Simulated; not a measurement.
## SiC/HfB2: a contact from a semiconductor to a metal

Aim: where the metal's Fermi level sits in the semiconductor's gap in SiC/HfB2, and what the stack passes. The semiconductor is SiC zinc blende(111), undoped, with its far face capped by hydrogen, and the metal is HfB2 AlB2(0001), in direct contact. After relaxation the nearest pair at the metal is B–Si at 2.68 Å, at a slant, too long for a bond. The common net has a side of 3.097 Å, which strains the semiconductor by +0.0 % and the metal by -1.7 %, against typed lattice constants near PBE's. The first steps treat the bulk crystals alone.

Main program and level: unnamed code; PBE DFT, plane waves, PAW files, in the first sound run; inputs show where later runs differ.

This is a report of a sequence of runs, with most program output left out.

### Step 1. The starting structure

The structure is cubic, space group F-43m (No. 216). Conventional cell: a = 4.380 Å, b = 4.380 Å, c = 4.380 Å, α = 90.00°, β = 90.00°, γ = 90.00°. Si has 4 C at 1.90 Å nearest. Nearest to C lie 4 Si at 1.90 Å. Farther neighbours are not listed.

### Step 2. The strained electrode, 6 atoms, electrode SiC zinc blende(111)

The electrode is held to the junction's net and relaxed along the normal; its spacing is used for the ideal lead layers.

File input.yaml:

```yaml
crystal:
  lattice:
    - [3.097, 0.0, 0.0]
    - [-1.5485, 2.6820806755, 0.0]
    - [0.0, 0.0, 7.5866014998]
  atoms:
    - { symbol: Si, position: [0.0, 0.0, 0.0] }
    - { symbol: C, position: [0.0, 0.0, 0.25] }
    - { symbol: Si, position: [0.3333333333, 0.6666666667, 0.3333333333] }
    - { symbol: C, position: [0.3333333333, 0.6666666667, 0.5833333333] }
    - { symbol: Si, position: [0.6666666667, 0.3333333333, 0.6666666667] }
    - { symbol: C, position: [0.6666666667, 0.3333333333, 0.9166666667] }
kpoints:
  mp_grid: { grid: [12, 12, 4] }
scf:
  occupations: { method: fermi_dirac, width: 0.1 }
  max_iter: 150
hamiltonian:
  xc: pbe
relax:
  f_tol: 0.01
  max_steps: 40
  cell: { fix: [a, b, angles] }
```

Started as:

```
$ dft run input.yaml --threads 4 --pin off --max-ram 16384MiB --backend cpu --events-out ev --progress --plain --runs-dir out
```

Elapsed: 6.9 s, on 4 threads of Arm Neoverse V2, shared host; peak memory 0.42 GiB; 25 s of CPU time.

Little changed from the start: no atom moved by 0.005 Å and no cell edge by 0.1 %.

Numbers from this step:

```yaml
free_energy: -2661.4807 eV
fermi_energy: 10.07 eV
pressure: -0.01165 GPa
```

### Step 3. Layer spacing of the electrode, 3 atoms, electrode HfB2 AlB2(0001)

System of this step: HfB2. Symmetry: P6/mmm, No. 191, hexagonal system. The conventional cell has a = 3.097 Å, b = 3.097 Å, c = 3.531 Å, α = 90.00°, β = 90.00°, γ = 120.00°. Nearest to Hf lie 12 B at 2.51 Å. B has 3 B at 1.79 Å and 6 Hf at 2.51 Å nearest. Farther neighbours are not listed.

input.yaml, the sections that differ from step 2:

```yaml
crystal:
  lattice:
    - [3.097, 0.0, 0.0]
    - [-1.5485, 2.6820806755, 0.0]
    - [0.0, 0.0, 3.5311044444]
  atoms:
    - { symbol: Hf, position: [0.0, 0.0, 0.0] }
    - { symbol: B, position: [0.3333333333, 0.6666666667, 0.5] }
    - { symbol: B, position: [0.6666666667, 0.3333333333, 0.5] }
kpoints:
  mp_grid: { grid: [12, 12, 9] }
# scf, hamiltonian, relax: as in step 2
```

Wall time 3.5 s (4 threads); peak memory 0.37 GiB.

Relaxation path:

```
step  energy less that of the first step (eV)  largest force component (eV/Å)  pressure (GPa)  volume (Å³)
   1                                   0.0000                          0.0000            5.45        29.33
   2                                  -0.0006                          0.0000            7.17        29.13
   3                                  -0.0009                          0.0000            6.45        29.21
  4*                                  -0.0008                          0.0000            6.45        29.21
```

Relaxation steps marked * repeat the geometry before them on a plane-wave basis chosen anew for their cell, so energy and pressure can jump there.

The run keeps the 24 symmetry operations that it works with, so distortions that break them were not tested.

```csv
"conventional cell, symmetrised",before,after,change
a (Å),3.097,3.097,-0.0 %
b (Å),3.097,3.097,-0.0 %
c (Å),3.531,3.517,-0.4 %
volume (Å³/atom),9.78,9.74,-0.4 %
```

Final coordinates:

```
Hf B
1.0
     3.09700    0.00000    0.00000
    -1.54850    2.68208    0.00000
     0.00000    0.00000    3.51658
Hf B
1 2
Cartesian
  0.0000 0.0000 0.0000
  0.0000 1.7881 1.7583
  1.5485 0.8940 1.7583
```

Numbers from this step:

- free energy: -16036.1948 eV
- Fermi energy: 20.94 eV
- pressure: 6.449 GPa

The cell shrank by 0.4 % in volume.

### Step 4. Relaxing the interfaces

System of this step: SiC/HfB2. The cell holds 21 atoms: 6 C, 6 Si, 6 B, 2 Hf and 1 H. Cell: a = 3.097 Å, b = 3.097 Å, c = 37.462 Å, α = 90.0°, β = 90.0°, γ = 120.0°. Vacuum lies along c.

The bonds at the contact set its dipole, and with it the barrier heights, so the interface is relaxed first in a short slab. The dipole correction removes the field between the unlike outer faces.

File input.yaml:

```yaml
crystal:
  lattice:
    - [3.097, 0.0, 0.0]
    - [-1.5485, 2.6820806755, 0.0]
    - [0.0, 0.0, 37.4621111386]
  atoms:
    - { symbol: C, position: [0.0, 0.0, 0.2135490969] }
    - { symbol: Si, position: [0.33333333, 0.66666667, 0.2304252625] }
    - { symbol: C, position: [0.33333333, 0.66666667, 0.2810537593] }
    - { symbol: Si, position: [0.66666667, 0.33333333, 0.2979299249] }
    - { symbol: C, position: [0.66666667, 0.33333333, 0.3485584217] }
    - { symbol: Si, position: [0.0, 0.0, 0.3654345873] }
    - { symbol: C, position: [0.0, 0.0, 0.4166863706] }
    - { symbol: Si, position: [0.33333333, 0.66666667, 0.4335625362] }
    - { symbol: C, position: [0.33333333, 0.66666667, 0.484191033] }
    - { symbol: Si, position: [0.66666667, 0.33333333, 0.5010671986] }
    - { symbol: C, position: [0.66666667, 0.33333333, 0.5516956955] }
    - { symbol: Si, position: [0.0, 0.0, 0.5685718611] }
    - { symbol: B, position: [0.33333333, 0.66666667, 0.5979348619] }
    - { symbol: B, position: [0.66666667, 0.33333333, 0.5979348619] }
    - { symbol: Hf, position: [0.0, 0.0, 0.6450638722] }
    - { symbol: B, position: [0.33333333, 0.66666667, 0.6921928825] }
    - { symbol: B, position: [0.66666667, 0.33333333, 0.6921928825] }
    - { symbol: Hf, position: [0.0, 0.0, 0.7393218928] }
    - { symbol: B, position: [0.33333333, 0.66666667, 0.7864509031] }
    - { symbol: B, position: [0.66666667, 0.33333333, 0.7864509031] }
    - { symbol: H, position: [0.0, 0.0, 0.184186096] }
kpoints:
  mp_grid: { grid: [8, 8, 1] }
scf:
  occupations: { method: fermi_dirac, width: 0.1 }
  max_iter: 150
hamiltonian:
  xc: pbe
efield:
  axis: 3
  dipole_correction: true
relax:
  f_tol: 0.04
  max_steps: 60
output:
  forces: true
```

Wall time 77 s (4 threads); peak memory 0.94 GiB.

Step by step:

```
step  energy less that of the first step (eV)  largest force component (eV/Å)
   1                                   0.0000                          5.0461
   2                                  -0.9415                          2.3375
   3                                  -1.5646                          2.2885
   4                                  -2.1439                          1.9114
   5                                  -2.6744                          0.8011
   6                                  -2.8160                          0.8036
   7                                  -2.8383                          1.3027
   8                                  -2.9133                          0.1278
   9                                  -2.9152                          0.0418
  10                                  -2.9153                          0.0031
```

Forces are held to the 6 operations that the run works with; a distortion that breaks them can't arise in this run.

The atoms that moved most (Å):

```
atom     dx     dy     dz  length
 B14  0.000  0.000  0.665   0.665
Hf18  0.000  0.000  0.621   0.621
 B16  0.000  0.000  0.608   0.608
Hf15  0.000  0.000  0.606   0.606
 B17  0.000  0.000  0.606   0.606
 B13  0.000  0.000  0.585   0.585
 B20  0.000  0.000  0.513   0.513
 B19  0.000  0.000  0.513   0.513
```

Final coordinates:

```cif
data_structure
_symmetry_space_group_name_H-M 'P 1'
_symmetry_Int_Tables_number 1
_cell_length_a 3.0970
_cell_length_b 3.0970
_cell_length_c 37.4621
_cell_angle_alpha 90.000
_cell_angle_beta 90.000
_cell_angle_gamma 120.000
_cell_volume 311.18
loop_
_atom_site_label
_atom_site_type_symbol
_atom_site_fract_x
_atom_site_fract_y
_atom_site_fract_z
_atom_site_occupancy
C1 C 0.00000 0.00000 0.20482 1
Si2 Si 0.33333 0.66667 0.22074 1
C3 C 0.33333 0.66667 0.27133 1
Si4 Si 0.66667 0.33333 0.28824 1
C5 C 0.66667 0.33333 0.33886 1
Si6 Si 0.00000 0.00000 0.35573 1
C7 C 0.00000 0.00000 0.40636 1
Si8 Si 0.33333 0.66667 0.42321 1
C9 C 0.33333 0.66667 0.47387 1
Si10 Si 0.66667 0.33333 0.49070 1
C11 C 0.66667 0.33333 0.54161 1
Si12 Si 0.00000 0.00000 0.56017 1
B13 B 0.33333 0.66667 0.61355 1
B14 B 0.66667 0.33333 0.61570 1
Hf15 Hf 0.00000 0.00000 0.66125 1
B16 B 0.33333 0.66667 0.70843 1
B17 B 0.66667 0.33333 0.70836 1
Hf18 Hf 0.00000 0.00000 0.75591 1
B19 B 0.33333 0.66667 0.80015 1
B20 B 0.66667 0.33333 0.80016 1
H21 H 0.00000 0.00000 0.17530 1
```

This step gave:

```
free energy  : -37719.5999 eV
Fermi energy : 6.998 eV
```

The largest force component on a free atom ends at 0.0031 eV/Å. At one or more of this run's solves the program warned of density in the dipole ramp over its bound, where dipole, forces and levels can be off.

### Step 5. The contact's transmission, atomic planes in the barrier 6, gap between the electrodes 9.7 Å

This step: PBE DFT, plane waves, PAW files; ballistic transmission by layer matching between semi-infinite leads.

System of this step: SiC/HfB2. The cell holds 39 atoms: 10 C, 10 Si, 12 B, 6 Hf and 1 H. Its edges and angles: a = 3.097 Å, b = 3.097 Å, c = 59.940 Å, α = 90.0°, β = 90.0°, γ = 120.0°. Regions: left electrode, 14 atoms (7 C and 7 Si); barrier, 6 atoms (3 C and 3 Si); right electrode, 18 atoms (12 B and 6 Hf). Vacuum lies along c.

The semiconductor is one lead and the metal the other. The lead's open channels mark its band edges against the Fermi level.

File input.yaml:

```yaml
crystal:
  lattice:
    - [3.097, 0.0, 0.0]
    - [-1.5485, 2.6820806755, 0.0]
    - [0.0, 0.0, 59.9399830456]
  atoms:
    - { symbol: C, position: [0.66666667, 0.33333333, 0.1351351734] }
    - { symbol: Si, position: [0.0, 0.0, 0.1456808776] }
    - { symbol: C, position: [0.0, 0.0, 0.1773219125] }
    - { symbol: Si, position: [0.33333333, 0.66666667, 0.1878676168] }
    - { symbol: C, position: [0.33333333, 0.66666667, 0.2195086517] }
    - { symbol: Si, position: [0.66666667, 0.33333333, 0.230054356] }
    - { symbol: C, position: [0.66666667, 0.33333333, 0.2616953909] }
    - { symbol: Si, position: [0.0, 0.0, 0.2722410951] }
[... 27 atom lines left out ...]
    - { symbol: B, position: [0.33333333, 0.66666667, 0.8538823267] }
    - { symbol: B, position: [0.66666667, 0.33333333, 0.8538823267] }
    - { symbol: Hf, position: [0.0, 0.0, 0.8832165169] }
    - { symbol: H, position: [0.66666667, 0.33333333, 0.1167834831] }
kpoints:
  mp_grid: { grid: [12, 12, 1] }
scf:
  occupations: { method: fermi_dirac, width: 0.1 }
  max_iter: 150
hamiltonian:
  xc: pbe
efield:
  axis: 3
  dipole_correction: true
output:
  transmission:
    kmesh: [18, 18]
    e_range: [-2.5, 2.5]
    de: 0.05
    leads: [[5, 7], [29, 32]]
  dos: { projected: true, e_range: [-6, 5], de: 0.05 }
  write_potential: true
  write_density: true
  volumetric_format: npy
  elf: true
```

Elapsed: 4.1 min, on 4 threads; peak memory 3.1 GiB; 16 min of CPU time.

Numbers from this step:

```yaml
free_energy: -105100.2297 eV
fermi_energy: 10.92 eV
level_to_which_the_leads_are_filled: 0 eV from the Fermi level
transmission_at_the_fermi_level_a_spin_zone_mean: 0
channels_of_the_lower_lead: 0
channels_of_the_upper_lead: 0.2438
potential_step_in_the_lower_lead: 6.7 meV
potential_step_in_the_upper_lead: 69.7 meV
```

One spin. Transmission, zone mean against energy, zero at the Fermi level:

| energy (eV) | transmission, zone mean |
| --- | --- |
| -2.400 | 0.224 |
| -2.350 | 0.226 |
| -2.200 | 0.220 |
| -2.100 | 0.271 |
| -2.000 | 0.208 |
| -1.800 | 0.179 |
| -1.600 | 0.139 |
| -1.400 | 0.0716 |
| -1.200 | 0.0137 |
| -1.000 | 0 |
| -0.800 | 0 |
| -0.600 | 0 |
| -0.400 | 0 |
| -0.200 | 0 |
| 0.000 | 0 |
| 0.200 | 0 |
| 0.400 | 0 |
| 0.600 | 0 |
| 0.800 | 0 |
| 1.000 | 0.00416 |
| 1.200 | 0.00735 |
| 1.400 | 0.0166 |
| 1.600 | 0.0301 |
| 1.800 | 0.0608 |
| 2.000 | 0.123 |
| 2.200 | 0.191 |
| 2.400 | 0.170 |

One spin. The open channels, zone mean by energy, zero at the Fermi level:

| energy (eV) | lower lead | upper lead |
| --- | --- | --- |
| -2.400 | 1.32 | 0.769 |
| -2.200 | 1.05 | 0.806 |
| -2.000 | 0.75 | 0.806 |
| -1.800 | 0.583 | 0.731 |
| -1.600 | 0.435 | 0.806 |
| -1.400 | 0.269 | 0.713 |
| -1.200 | 0.0648 | 0.602 |
| -1.000 | 0 | 0.528 |
| -0.800 | 0 | 0.540 |
| -0.600 | 0 | 0.262 |
| -0.400 | 0 | 0.225 |
| -0.200 | 0 | 0.299 |
| 0.000 | 0 | 0.244 |
| 0.200 | 0 | 0.299 |
| 0.400 | 0.0278 | 0.522 |
| 0.600 | 0.0648 | 0.633 |
| 0.800 | 0.120 | 0.75 |
| 1.000 | 0.176 | 0.880 |
| 1.200 | 0.213 | 0.997 |
| 1.400 | 0.306 | 1.20 |
| 1.600 | 0.343 | 1.42 |
| 1.800 | 0.361 | 1.66 |
| 2.000 | 0.509 | 1.64 |
| 2.200 | 0.602 | 1.73 |
| 2.400 | 0.602 | 1.66 |

Projected DOS an atom over height of the atomic layer and energy from the Fermi level. Layers: H C Si C Si C Si C Si C Si C Si C Si C Si C Si C Si B2 Hf B2 Hf B2 Hf B2 Hf B2 Hf B2 Hf; projections on atoms miss part of the total, and the computed bands can run out at the top of the range; a column is the mean of 3 neighbouring layers, the last of those left over.

Ten even steps from '0' (0.00 states/eV) to '9' (0.94 states/eV), each cell a mean:
```
22323334869
22323224846
23434223646
21212123647
11111124638
01111123536
00000012535
00000012435
00000022213
00000021105
00000001107
00000002213
00010013323
23232324426
25353534436
37464634655
36464644554
36564645675
36565644454
35444543343
33343433332
43343432222
```
Columns: height of the atomic layer (Å) from 7.94 to 51.2 (not evenly spaced); rows upwards: energy from the Fermi level (eV) from -6 to 5.

Electrostatic potential energy in the ca plane at fractional y = 0.333, with atoms of C and Si and B and H within 0.2 Å of it. With pseudopotentials it is smooth inside the atoms' cores, unlike the true potential.

Ten even steps from '0' (-48 eV) to '9' (12 eV), each cell a mean:
```
99999865689988999998889988998889998899878998
99999610268413899973159999995227999998414899
99998400158201799960028999983005999997101799
99999621378524899984269999996337999998525899
99999876799988999998899988999889988899888998
88999999999998889999999877899999877789999987
78999999999998789999998766789999876689999986
88999999999998889999999877899999977789999987
```
Columns run along c (16.0 Å, from fractional 0.44 to 0.71 of the cell; values clipped at the 3rd and 97th percentile), rows up along a (3.1 Å). Atoms in or near the plane, at fractional coordinates: Si at (0.48, 0.67), C at (0.51, 0.67), B at (0.56, 0.67), B at (0.62, 0.67), B at (0.68, 0.67).

ELF in the ca plane at fractional y = 0.333, with atoms of C and Si and B and H within 0.2 Å of it. It is the smooth field of the valence electrons, not physical close to the nuclei.

Ten even steps from '0' (0.01) to '9' (0.91), each cell a mean:
```
31235531136874467898523678752112477764211367
30001110024322798567512542465334652366433564
30000000022133898126412410266446740057545662
30011110124432698668512553565334663466323565
31246642246874456898523678752112477763111257
33579963356875213566544567631231256652232136
35689973356774101244344555522342245541243135
33578863346885223677534577631221257752232146
```
Columns run along c (16.0 Å, from fractional 0.41 to 0.68 of the cell), rows up along a (3.1 Å). Atoms in or near the plane, at fractional coordinates: Si at (0.48, 0.67), C at (0.51, 0.67), B at (0.56, 0.67), B at (0.62, 0.67).

Valence density in the ca plane at fractional y = 0.333, with atoms of C and Si and B and H within 0.2 Å of it. It is the smooth field of the valence electrons, not physical close to the nuclei.

Ten even steps from '0' (0.1 e/Å³) to '9' (1.8 e/Å³), each cell a mean:
```
10001221111344210012321111112332111111232111
00000110124798410023332110123332110012333211
00000100135999410022132100123223110012313210
00000110123687410023332110113332110112333211
10001222111234210012321111112322111111232111
21001221000011110011211244211221134311222113
31111221000001110011111366311211147521121125
21001221000112110012211244211221124311222113
```
Columns run along c (16.0 Å, from fractional 0.44 to 0.71 of the cell), rows up along a (3.1 Å). Atoms in or near the plane, at fractional coordinates: Si at (0.48, 0.67), C at (0.51, 0.67), B at (0.56, 0.67), B at (0.62, 0.67), B at (0.68, 0.67).

The semiconductor's channels close between -1.20 and +0.25 eV. In the worse lead the potential repeats within 70 meV, which the program flags as too much for a lead, so the metal lead, which has this step, is on the short side. At one or more of this run's solves the program warned of density in the dipole ramp over its bound, where dipole, forces and levels can be off.

(Continued in part 2 of 2.)

[Logs are printed without paths, hosts, clocks, repeated set-up lines and the standing remarks that a program may print on its own settings, such as how far it seeks lower states.]

[Hosts, paths, dates, database ids (printed as entryN), source tags and the programs' standing remarks are cut or masked in the printed files.]
